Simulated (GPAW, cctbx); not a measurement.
## What do these deviations say about the bonding?

GaIr, Pm-3m (no. 221), a = 3.0587 Å, b = 3.0587 Å, c = 3.0587 Å, α = 90.00°, β = 90.00°, γ = 90.00°.

| atom | mult. | x | y | z |
| --- | --- | --- | --- | --- |
| Ir1 | 1 | 1/2 | 1/2 | 1/2 |
| Ga1 | 1 | 0 | 0 | 0 |

The structure was built from the caesium chloride structure type, with a starting volume within about 10 % of a database entry's, and then relaxed; it need not be the stable form.

Absolute values of the static structure factors of the conventional cell from DFT (PBE, GPAW) against free spherical atoms, in electrons:

| hkl | d (Å) | free atoms | crystal |
| --- | --- | --- | --- |
| 010 | 3.059 | 41.74 | 41.88 |
| 011 | 2.163 | 86.48 | 86.38 |
| 111 | 1.766 | 36.94 | 36.92 |
| 020 | 1.529 | 76.37 | 76.30 |
| 021 | 1.368 | 34.10 | 34.05 |
| 121 | 1.249 | 69.40 | 69.48 |
| 022 | 1.081 | 64.07 | 64.14 |
| 122 | 1.020 | 30.56 | 30.55 |
| 030 | 1.020 | 30.56 | 30.42 |
| 031 | 0.967 | 59.77 | 59.74 |

**Question.** Which way does charge move, and which reflections show it best?

Project each element's phase sum on the total phase. |F| rises if density moves to atoms that scatter in phase and falls if it moves to atoms that scatter against it; the rule is for low angles, since changes of shape take over beyond. Where all elements are in phase the terms compete, and the compactness of the donor's and the acceptor's density matters too.

| hkl | Ir in phase | Ga in phase | change (e) | (%) |
| --- | --- | --- | --- | --- |
| 010 | +1.0 | -1.0 | +0.14 | +0.3 |
| 011 | +1.0 | +1.0 | -0.10 | -0.1 |
| 111 | +1.0 | -1.0 | -0.02 | 0.0 |
| 020 | +1.0 | +1.0 | -0.07 | -0.1 |
| 021 | +1.0 | -1.0 | -0.05 | -0.1 |
| 121 | +1.0 | +1.0 | +0.08 | +0.1 |
| 022 | +1.0 | +1.0 | +0.07 | +0.1 |
| 122 | +1.0 | -1.0 | -0.02 | -0.1 |

Low-angle reflections that set elements apart and change by more than 0.05 e: 010 (111 hardly moves and tells little). The sign fits a gain of density on Ir and a loss on Ga. The best witness is 010, +0.3 %, where Ir enters with +1.0. The real-space density agrees: Voronoi charges Ir -0.15, Ga +0.15 e. The shortest bond, Ir–Ga, has Δρ = +0.03 e/Å³ at its midpoint, with no localised bond charge.

Measured cost of the runs behind these results (GaIr), all on 1 thread of Intel Xeon at 2.80GHz (Skylake/Cascade Lake), shared host:

| program | run | level | atoms | k-mesh | cutoff | wall time |
| --- | --- | --- | --- | --- | --- | --- |
| GPAW | relaxation | PBE | 2 | 6×6×6 | 570 eV | 33 s |
| GPAW | SCF and density | PBE | 2 | 8×8×8 | 450 eV | 14 s |
| cctbx | structure factors | – | – | – | – | 0.47 s |

Each time is that of one step. Some steps read the files of earlier runs, which need not all be listed here.
